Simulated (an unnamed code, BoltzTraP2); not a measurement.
## What limits the mobility in LiCuH2 (invented, CuAu-ordered zincblende type): zone-centre phonons and dielectric response

unnamed code; DFT LDA, scalar-relativistic, plane waves, PAW.

Polar scattering is set by the two dielectric constants and the longitudinal optical modes, which linear response at the zone centre gives.

The input, input.yaml:

```yaml
crystal:
  lattice:
    - [2.7604557131, 0.0, 0.0]
    - [0.0, 2.7604557131, 0.0]
    - [0.0, 0.0, 4.1091789633]
  atoms:
    - { symbol: Li, position: [0.0, 0.0, 0.0] }
    - { symbol: Cu, position: [0.5, 0.5, 0.5] }
    - { symbol: H, position: [0.0, 0.5, 0.2756865609] }
    - { symbol: H, position: [0.5, 0.0, 0.7243134391] }
kpoints:
  mp_grid: { grid: [12, 12, 10] }
hamiltonian:
  xc: lda
scf:
  occupations: { method: fixed }
output:
  eigenvalues: true
phonons:
  method: dfpt
  dielectric: true
  rigid_motions: translations
```

Command:

```
> dft run input.yaml --threads 2 --pin off --max-ram 5120MiB --backend cpu --events-out ev --progress --plain --runs-dir out
```

Q: Predict the Born charge.

Neutrality makes the Born charges add up to zero. The most electronegative element, H, alone carries negative charge. Symmetry leaves 3 kinds of site among the 4 atoms, and equivalent atoms share their principal values.

Numbers from this step:

```
VBM k       : 0.25, -0.25, 0
CBM k       : -0.5, 0, -0.5
```

ε∞:

```
8.74 0.00 0.00
0.00 8.74 0.00
0.00 0.00 7.71
```

ε₀ (ions relaxed, fixed cell):

```
10.36  0.00  0.00
 0.00 10.36  0.00
 0.00  0.00  9.39
```

Born charge (rows field, columns displacement) (e), principal values of the symmetric part by kind of site:

```
atom  atoms with these values    low  middle   high   mean
 Li1                        1   0.70    0.70   1.04   0.82
 Cu2                        1  -0.04    0.66   0.66   0.43
  H3                        2  -0.77   -0.59  -0.50  -0.62
```

In full for Cu2:

```
 0.66  0.00  0.00
 0.00  0.66  0.00
 0.00  0.00 -0.04
```

No LO-TO term; unit eigenvectors of the mass-weighted matrix. The modes at Γ (shares of kinetic energy by element, %):

```
mode  frequency (cm⁻¹)  symmetry  Li %  Cu %  H %
   1               0.0         -    10    88    3
   2               0.0         -    10    88    3
   3               0.0         -    10    88    3
   4             229.8         E    82    11    6
   5             229.8         E    82    11    6
   6             366.4        B2    88    11    1
   7             947.7         E     8     0   92
   8             947.7         E     8     0   92
   9            1112.4        B2     3     1   96
  10            1260.7         -     0     1   99
  11            1260.7         -     0     1   99
  12            1260.9         -     0     0  100
```

Displacements in mode 4 (229.8 cm⁻¹), the largest set to 1:
```
Li1  0.00  1.00  0.00
Cu2  0.00 -0.12  0.00
H3   0.00  0.73  0.00
H4   0.00  0.02  0.00
```

Displacements in mode 10 (1260.7 cm⁻¹), the largest set to 1:
```
Li1  0.00  0.01  0.00
Cu2  0.00 -0.01  0.00
H3   0.00 -0.27  0.00
H4   0.00  1.00  0.00
```

Run time: 2.8 min on 2 threads of Arm Neoverse V2, shared host (unnamed code, DFPT phonons, LDA, LiCuH2, 4 atoms, k-mesh 12×12×10, cutoff 420 eV).

[Launcher and loader lines and one remark on files are left out of these logs.]

[Logs are printed without paths, hosts, clocks, repeated set-up lines and the standing remarks that a program may print on its own settings, such as how far it seeks lower states.]

[Hosts, paths, dates, database ids (printed as entryN), source tags and the programs' standing remarks are cut or masked in the printed files.]
